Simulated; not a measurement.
**2H-VS2 monolayer in a perpendicular field**

Wanted: the out-of-plane response of the 2H-VS2 monolayer. A positive field points along +c.

Calculated with an electronic-structure code; plane-wave DFT, PBE-D3(BJ), built-in PAW.

Most raw output is cut from this account.

## Step 1: The structure

The cell holds 3 atoms: 2 S and 1 V. Cell: a = 3.170 Å, b = 3.170 Å, c = 37.448 Å, α = 90.0°, β = 90.0°, γ = 120.0°. Vacuum lies along c.

## Step 2: Relaxation

The starting cell is a guess, so the in-plane lattice and the atoms are relaxed first, with the slab cut off from its images along the normal.

input.yaml reads:

```yaml
crystal:
  lattice:
    - [3.17, 0.0, 0.0]
    - [-1.585, 2.74530053, 0.0]
    - [0.0, 0.0, 37.4484923681]
  atoms:
    - { symbol: S, position: [0.3333333333, 0.6666666667, 0.4566271943] }
    - { symbol: V, position: [0.0, 0.0, 0.5], spin: 1.0 }
    - { symbol: S, position: [0.3333333333, 0.6666666667, 0.5433728057] }
  periodic: [true, true, false]
magnetization:
  spin_polarized: true
kpoints:
  mp_grid: { grid: [12, 12, 1] }
hamiltonian:
  xc: pbe
  dispersion: d3bj
scf:
  occupations: { method: fermi_dirac, width: 0.05 }
  convergence: { dr2_threshold: 1.0e-09 }
relax:
  f_tol: 0.004
  max_steps: 90
  cell: {}
output:
  write_potential: true
  write_density: true
  volumetric_format: npy
```

Command:

```bash
> dft run input.yaml --threads 2 --pin off --max-ram 3072MiB --backend cpu --events-out ev --progress --plain --runs-dir out
```

It took 59 s on 2 threads of Arm Neoverse V2, shared host; peak memory 0.63 GiB.

Step by step:

| step | energy less that of the first step (eV) | largest force component (eV/Å) | volume (Å³) |
| --- | --- | --- | --- |
| 1 | 0.0000 | 1.9251 | 325.90 |
| 2 | -0.2087 | 0.7220 | 336.87 |
| 3 | -0.2831 | 0.1067 | 324.48 |
| 4 | -0.2869 | 0.0328 | 320.89 |
| 5 | -0.2870 | 0.0017 | 320.20 |
| 6* | -0.2869 | 0.0018 | 320.20 |

Relaxation steps marked * repeat the geometry before them on a plane-wave basis chosen anew for their cell, so energy and pressure can jump there.

The run keeps the 12 symmetry operations that it works with, so distortions that break them were not tested.

| cell as run | before | after | change |
| --- | --- | --- | --- |
| a (Å) | 3.170 | 3.142 | -0.9 % |
| b (Å) | 3.170 | 3.142 | -0.9 % |

The atoms that moved most (Å, along periodic axes as changes of fractional coordinates times the final cell, across vacuum about the mean position):

| atom | dx | dy | dz | length |
| --- | --- | --- | --- | --- |
| S1 | 0.000 | 0.000 | 0.132 | 0.132 |
| S3 | 0.000 | 0.000 | -0.132 | 0.132 |

The relaxed structure:

```cif
data_structure
_symmetry_space_group_name_H-M 'P 1'
_symmetry_Int_Tables_number 1
_cell_length_a 3.1422
_cell_length_b 3.1422
_cell_length_c 37.4485
_cell_angle_alpha 90.000
_cell_angle_beta 90.000
_cell_angle_gamma 120.000
_cell_volume 320.20
loop_
_atom_site_label
_atom_site_type_symbol
_atom_site_fract_x
_atom_site_fract_y
_atom_site_fract_z
_atom_site_occupancy
S1 S 0.33333 0.66667 0.46015 1
V2 V 0.00000 0.00000 0.50000 1
S3 S 0.33333 0.66667 0.53985 1
```

Numbers from this step:

```yaml
energy_at_zero_smearing: -4720.0708 eV
total_moment: 0.9120 μB
site_moments: -0.02259, 0.7423, -0.02259 μB
```

Site moment by atom:

| atom | site moment (μB) |
| --- | --- |
| S1 | -0.023 |
| V2 | 0.742 |
| S3 | -0.023 |

The lattice constant a goes from 3.170 to 3.142 Å.

## Step 3: Single point, field 0

A sawtooth potential applies the field, turning back in the middle of the vacuum. With the dipole correction the typed value is the field outside the slab. The induced dipole is small, so the SCF threshold is tight.

The cell differs from the one that the last finished run ended in (c 37.448 → 20.985 Å).

input.yaml reads:

```yaml
crystal:
  lattice:
    - [3.1421592699, 0.0, 0.0]
    - [-1.5710796349, 2.7211897505, 0.0]
    - [0.0, 0.0, 20.9848471618]
  atoms:
    - { symbol: S, position: [0.3333333333, 0.6666666667, 0.4288808935], spin: -0.02 }
    - { symbol: V, position: [0.0, 0.0, 0.5], spin: 0.74 }
    - { symbol: S, position: [0.3333333333, 0.6666666667, 0.5711191065], spin: -0.02 }
magnetization:
  spin_polarized: true
kpoints:
  mp_grid: { grid: [18, 18, 1] }
  band_path:
    path: [[0, 0, 0], [0.5, 0, 0], [0.33333333, 0.33333333, 0], [0, 0, 0]]
    npoints: 16
hamiltonian:
  xc: pbe
  dispersion: d3bj
scf:
  occupations: { method: fermi_dirac, width: 0.02585 }
  convergence: { dr2_threshold: 1.0e-10 }
efield:
  axis: 3
  dipole_correction: true
  ramp_position: 0.97
  ramp_width: 0.06
  amplitude: 0
output:
  dos: { projected: true, e_range: [-6, 5] }
  write_potential: true
  write_density: true
  volumetric_format: npy
  elf: true
```

Wall time 20 s (2 threads); peak memory 0.57 GiB; 40 s of CPU time.

This step gave:

```
energy at zero smearing   : -4720.0722 eV
total moment              : 0.9702 μB
site moments              : -0.02376, 0.7866, -0.02376 μB
work function, upper face : 5.927 eV
dipole along the normal   : -5.23e-7 e·Å
```

Running mean over a fixed 2.8 Å (it still follows the layers) of the planar mean; the ramp of the sawtooth is left out. Electron's electrostatic potential energy less the Fermi level against z:

| z (Å) | electron's electrostatic potential energy less the Fermi level (eV) |
| --- | --- |
| 3.0 | 5.93 |
| 3.5 | 5.93 |
| 4.0 | 5.93 |
| 4.5 | 5.93 |
| 5.0 | 5.93 |
| 5.5 | 5.92 |
| 6.0 | 5.89 |
| 6.5 | 5.75 |
| 7.0 | 5.06 |
| 7.5 | 3.02 |
| 8.0 | 0.540 |
| 8.5 | -1.68 |
| 9.0 | -4.24 |
| 9.5 | -6.73 |
| 10.0 | -7.73 |
| 10.5 | -7.75 |
| 11.0 | -7.72 |
| 11.5 | -6.67 |
| 12.0 | -4.15 |
| 12.5 | -1.61 |
| 13.0 | 0.615 |
| 13.5 | 3.10 |
| 14.0 | 5.10 |
| 14.5 | 5.75 |
| 15.0 | 5.89 |
| 15.5 | 5.92 |
| 16.0 | 5.93 |
| 16.5 | 5.93 |
| 17.0 | 5.93 |
| 17.5 | 5.93 |
| 18.0 | 5.93 |

The density of states has structure finer than the step of the table below, so its rows give means over 0.2 eV, whole bins alone (the curve runs from -6 to 1.99 eV). Peaks (eV: height): total -4.70: 6.08, -3.68: 5.47, -3.24: 3.51, -1.34: 9.09, -0.79: 4.10, 1.25: 3.16, 1.55: 14.4; up -4.70: 4.74, -3.68: 3.81, -1.45: 3.22, -0.60: 3.06, 1.25: 3.16, 1.55: 14.4; down -4.62: 3.33, -3.52: 3.65, -3.24: 2.92, -2.36: 1.77, -1.34: 7.41, -0.79: 3.42, 0.29: 2.49.

The density of states by energy, zero at the Fermi level; means over each step; values in states/eV a cell:

| energy (eV) | total | up | down |
| --- | --- | --- | --- |
| -5.8 | 0.224 | 0.224 | 0 |
| -5.6 | 0.755 | 0.454 | 0.302 |
| -5.4 | 1.12 | 0.663 | 0.458 |
| -5.2 | 1.52 | 0.937 | 0.580 |
| -5.0 | 2.10 | 1.15 | 0.951 |
| -4.8 | 2.50 | 1.38 | 1.12 |
| -4.6 | 3.96 | 1.73 | 2.23 |
| -4.4 | 1.72 | 0.539 | 1.18 |
| -4.2 | 0.877 | 0.447 | 0.430 |
| -4.0 | 1.18 | 0.776 | 0.400 |
| -3.8 | 3.37 | 2.67 | 0.691 |
| -3.6 | 4.04 | 1.53 | 2.51 |
| -3.4 | 1.94 | 0.605 | 1.34 |
| -3.2 | 1.46 | 0.622 | 0.842 |
| -3.0 | 2.33 | 1.31 | 1.02 |
| -2.8 | 2.46 | 1.33 | 1.13 |
| -2.6 | 2.82 | 1.58 | 1.23 |
| -2.4 | 2.73 | 1.24 | 1.49 |
| -2.2 | 2.21 | 1.05 | 1.16 |
| -2.0 | 2.14 | 1.19 | 0.950 |
| -1.8 | 2.39 | 1.50 | 0.888 |
| -1.6 | 2.75 | 1.38 | 1.37 |
| -1.4 | 5.15 | 2.24 | 2.91 |
| -1.2 | 4.16 | 1.55 | 2.61 |
| -1.0 | 2.80 | 1.35 | 1.45 |
| -0.8 | 1.95 | 0.838 | 1.11 |
| -0.6 | 1.93 | 1.93 | 0 |
| -0.4 | 1.29 | 1.29 | 0 |
| -0.2 | 0.882 | 0.882 | 0 |
| 0.0 | 0.733 | 0.302 | 0.431 |
| 0.2 | 1.63 | 0 | 1.63 |
| 0.4 | 1.36 | 0 | 1.36 |
| 0.6 | 0.854 | 0 | 0.854 |
| 0.8 | 0.542 | 0.0247 | 0.518 |
| 1.0 | 0.557 | 0.389 | 0.168 |
| 1.2 | 1.28 | 1.28 | 0 |
| 1.4 | 1.56 | 1.56 | 0 |
| 1.6 | 3.96 | 3.96 | 0 |
| 1.8 | 1.32 | 1.32 | 0 |

Projected DOS per atom over height of the atomic layer and energy from the Fermi level. Layers: S V S from below.

Ten even steps from '0' (0.04 states/eV) to '9' (1.87 states/eV), each cell a mean:
```
141
191
030
020
060
030
050
252
727
868
343
343
454
424
313
747
212
313
646
323
101
000
```
Columns: height of the atomic layer (Å) from 9 to 12.0; rows upwards: energy from the Fermi level (eV) from -5.96 to 1.96.

Projected DOS per atom, spin up over height of the atomic layer and energy from the Fermi level. Layers: S V S from below.

Ten even steps from '_' (0.00 states/eV) to '@' (1.87 states/eV), each cell a mean:
```
..==..
..@@..
__--__
______
______
__..__
__++__
..==..
--..--
==--==
::--::
..::..
::--::
::..::
..__..
--::--
::..::
..__..
--::--
::..::
..__..
______
```
Columns: height of the atomic layer (Å) from 9 to 12.0; rows upwards: energy from the Fermi level (eV) from -5.96 to 1.96.

Projected DOS per atom, spin down over height of the atomic layer and energy from the Fermi level. Layers: S V S from below.

Values in states/eV, 22 rows by 3 columns, each cell a mean:
```
0.00 0.00 0.00
0.00 0.00 0.00
0.01 0.05 0.01
0.05 0.53 0.05
0.10 1.23 0.10
0.05 0.42 0.05
0.00 0.00 0.00
0.22 0.10 0.22
0.81 0.32 0.81
0.78 0.66 0.78
0.32 0.29 0.32
0.38 0.42 0.38
0.43 0.42 0.43
0.42 0.22 0.42
0.35 0.19 0.35
0.79 0.36 0.79
0.17 0.08 0.17
0.42 0.24 0.42
0.61 0.35 0.61
0.30 0.16 0.30
0.17 0.08 0.17
0.00 0.00 0.00
```
Columns: height of the atomic layer (Å) from 9 to 12.0; rows upwards: energy from the Fermi level (eV) from -5.96 to 1.96.

Deep bands are left out, so band numbers here count from the lowest band kept and differ from the log's. The electronic bands at the labelled points (eV, zero at the Fermi level; # counts the bands kept):

| point | up #5 | up #6 | up #7 | up #8 | down #4 | down #5 | down #6 | down #7 |
| --- | --- | --- | --- | --- | --- | --- | --- | --- |
| Γ | -1.05 | -1.05 | 0.01 | 2.62 | -1.57 | -0.79 | -0.79 | 0.97 |
| halfway | -1.60 | -1.18 | -0.54 | 1.64 | -1.70 | -1.26 | -1.15 | 0.35 |
| M | -1.47 | -0.99 | -0.74 | 1.23 | -2.34 | -1.34 | -0.93 | 0.06 |
| halfway | -2.50 | -1.49 | -0.31 | 1.15 | -2.75 | -2.37 | -1.35 | 0.49 |
| K | -3.11 | -1.60 | -0.04 | 0.86 | -3.25 | -3.06 | -1.44 | 0.80 |
| halfway | -1.89 | -0.95 | -0.58 | 1.50 | -2.39 | -1.64 | -0.89 | 0.31 |
| Γ | -1.05 | -1.05 | 0.01 | 2.62 | -1.57 | -0.79 | -0.79 | 0.97 |

Site moment by atom:

| atom | site moment (μB) |
| --- | --- |
| S1 | -0.024 |
| V2 | 0.787 |
| S3 | -0.024 |

Spin density in the ca plane at fractional y = 0.667, with atoms of S within 0.2 Å of it.

Values in units of 1e-2 e/Å³, 5 rows by 16 columns, each cell a mean:
```
 0.0  0.0  0.0  0.0  0.0  0.0  0.0  0.2  4.4  4.4  0.2  0.0  0.0  0.0  0.0  0.0
 0.0  0.0  0.0  0.0  0.0  0.0  0.0 -0.3  2.7  2.7 -0.3  0.0  0.0  0.0  0.0  0.0
 0.0  0.0  0.0  0.0  0.0  0.0  0.7 -0.7 -0.2 -0.2 -0.7  0.7  0.0  0.0  0.0  0.0
 0.0  0.0  0.0  0.0  0.0  0.1  1.0 -0.3 -0.8 -0.8 -0.3  1.0  0.1  0.0  0.0  0.0
 0.0  0.0  0.0  0.0  0.0  0.0  0.1 -0.7  1.6  1.6 -0.7  0.1  0.0  0.0  0.0  0.0
```
Columns run along c (16.0 Å, from fractional 0.08 to 0.85 of the cell), rows up along a (3.1 Å). Atoms in or near the plane, at fractional coordinates: S at (0.43, 0.33), S at (0.57, 0.33).

ELF in the ca plane at fractional y = 0.667, with atoms of S within 0.2 Å of it. It is the smooth field of the valence electrons, not physical close to the nuclei.

Values, 5 rows by 16 columns, each cell a mean:
```
0.00 0.00 0.00 0.00 0.00 0.01 0.10 0.27 0.15 0.15 0.27 0.10 0.01 0.00 0.00 0.00
0.00 0.00 0.00 0.00 0.00 0.09 0.45 0.64 0.30 0.30 0.64 0.45 0.09 0.00 0.00 0.00
0.00 0.00 0.00 0.00 0.02 0.40 0.88 0.59 0.55 0.55 0.59 0.88 0.40 0.02 0.00 0.00
0.00 0.00 0.00 0.00 0.03 0.46 0.91 0.40 0.55 0.55 0.40 0.91 0.46 0.03 0.00 0.00
0.00 0.00 0.00 0.00 0.01 0.19 0.68 0.78 0.43 0.43 0.78 0.68 0.19 0.01 0.00 0.00
```
Columns run along c (16.0 Å, from fractional 0.08 to 0.85 of the cell), rows up along a (3.1 Å). Atoms in or near the plane, at fractional coordinates: S at (0.43, 0.33), S at (0.57, 0.33).

Valence density in the ca plane at fractional y = 0.667, with atoms of S within 0.2 Å of it. It is the smooth field of the valence electrons, not physical close to the nuclei.

Ten even steps from '0' (0.0 e/Å³) to '9' (1.1 e/Å³), each cell a mean:
```
00000000000000000001122343222110000000000000
00000000000000000001122343221100000000000000
00000000000000000013443222344321000000000000
00000000000000000147996322589862000000000000
00000000000000000279589423695794100000000000
00000000000000000289479423694695100000000000
00000000000000000158997322599973000000000000
00000000000000000023554322345421000000000000
```
Columns run along c (16.0 Å, from fractional 0.08 to 0.85 of the cell), rows up along a (3.1 Å). Atoms in or near the plane, at fractional coordinates: S at (0.43, 0.33), S at (0.57, 0.33).

The work function of the upper face is 5.93 eV.

## Step 4: Single point, field 0.1 V/Å

input.yaml: that of step 3 with these lines changed.

```diff
@@ -27,5 +27,4 @@
   ramp_width: 0.06
-  amplitude: 0
+  amplitude: 0.1
 output:
-  dos: { projected: true, e_range: [-6, 5] }
   write_potential: true
@@ -33,2 +32 @@
   volumetric_format: npy
-  elf: true
```

Run time: 21 s. Hardware: 2 threads; peak memory 0.57 GiB.

The dipole is 0.0240 e·Å.

## Step 5: Single point, field -0.1 V/Å

input.yaml: that of step 4 with these lines changed.

```diff
@@ -27,3 +27,3 @@
   ramp_width: 0.06
-  amplitude: 0.1
+  amplitude: -0.1
 output:
```

It took 20 s on 2 threads; peak memory 0.57 GiB.

The dipole is -0.0240 e·Å.

## Step 6: Response, atoms held

This step: plane-wave DFT, PBE-D3(BJ), built-in PAW; response to a field along the normal, atoms held.

The dipoles give the slope, and the difference of two potentials shows where the field is screened.

Numbers from this step:

```
equivalent conductor thickness p/(ε₀AE) : 5.073 Å
distance between the outer atoms        : 2.985 Å
```

The dipole of the cell by applied field:

| applied field (V/Å) | dipole of the cell (e·Å) |
| --- | --- |
| -0.1000 | -0.0240 |
| 0.0000 | -5.2e-7 |
| 0.1000 | 0.0240 |

The total moment stays at 0.970 μB for applied field from -0.1 to 0.1 V/Å.

Local field over the applied field, running mean. From the potentials at -0.1 and 0.1 V/Å; running mean over 2.5 Å. The local field over applied field by z:

| z (Å) | local field over applied field |
| --- | --- |
| 4.08 | 1.000 |
| 4.37 | 0.999 |
| 4.81 | 0.998 |
| 5.10 | 0.996 |
| 5.54 | 0.989 |
| 5.83 | 0.980 |
| 6.12 | 0.963 |
| 6.56 | 0.914 |
| 6.85 | 0.856 |
| 7.14 | 0.777 |
| 7.58 | 0.630 |
| 7.87 | 0.527 |
| 8.31 | 0.368 |
| 8.60 | 0.266 |
| 8.89 | 0.180 |
| 9.33 | 0.0933 |
| 9.62 | 0.0625 |
| 9.91 | 0.0441 |
| 10.35 | 0.0265 |
| 10.64 | 0.0265 |
| 11.08 | 0.0441 |
| 11.37 | 0.0626 |
| 11.66 | 0.0933 |
| 12.10 | 0.180 |
| 12.39 | 0.266 |
| 12.68 | 0.368 |
| 13.12 | 0.527 |
| 13.41 | 0.630 |
| 13.84 | 0.777 |
| 14.14 | 0.856 |
| 14.43 | 0.914 |
| 14.86 | 0.963 |
| 15.16 | 0.980 |
| 15.45 | 0.989 |
| 15.88 | 0.996 |
| 16.18 | 0.998 |
| 16.61 | 0.999 |
| 16.90 | 1.000 |

Electrons, planar mean, per unit field. Table of induced electron density by z:

z (Å), induced electron density (e/Å³ per V/Å) and a bar from the least value:
```
     4.08    0.00000 ###############
     4.52    0.00000 ###############
     4.95    0.00001 ###############
     5.39    0.00003 ###############
     5.83    0.00009 ###############
     6.27    0.00023 ################
     6.70    0.00057 #################
     7.14    0.00132 ####################
     7.58    0.00267 #########################
     8.02    0.00381 ##############################
     8.45    0.00243 #########################
     8.89    0.00065 ##################
     9.33    0.00103 ###################
     9.76   -0.00044 #############
    10.20   -0.00076 ############
    10.78    0.00076 ##################
    11.22    0.00044 #################
    11.66   -0.00103 ###########
    12.10   -0.00065 ############
    12.53   -0.00243 #####
    12.97   -0.00381 
    13.41   -0.00267 #####
    13.84   -0.00132 ##########
    14.28   -0.00057 #############
    14.72   -0.00023 ##############
    15.16   -0.00009 ###############
    15.59   -0.00003 ###############
    16.03   -0.00001 ###############
    16.47    0.00000 ###############
    16.90    0.00000 ###############
```

By hand: between -0.1 and 0.1 V/Å the dipole changes by 0.04795 e·Å, a slope of 0.2397 e·Å²/V. A perfect conductor of thickness t has p = ε₀AEt, so t = 180.95 × 0.2397 / 8.550 = 5.07 Å (e/ε₀ = 180.95 V·Å, A in Å²).

The induced dipole is that of a conductor 5.07 Å thick.

## Step 7: Outcome

* gap without field: none
* work function, upper face: 5.93 eV
* equivalent conductor thickness, atoms held: 5.07 Å

In words: The induced dipole equals that of a perfect conductor 5.07 Å thick, while the outer atoms lie 2.98 Å apart. There is no gap over 0.03 eV, with or without the field. For an open d or f shell that can be the fault of a semilocal functional without a Hubbard term. The magnetic order is the one reached from the typed start; other orders were not compared.

[Logs are printed without paths, hosts, clocks, repeated set-up lines and the standing remarks that a program may print on its own settings, such as how far it seeks lower states.]

[Hosts, paths, dates, database ids (printed as entryN), source tags and the programs' standing remarks are cut or masked in the printed files.]

[Maps of the electrostatic potential energy from the program leave out the sawtooth potential of an applied field or a dipole correction, so their vacuum need not be flat; planar profiles and work functions include it.]
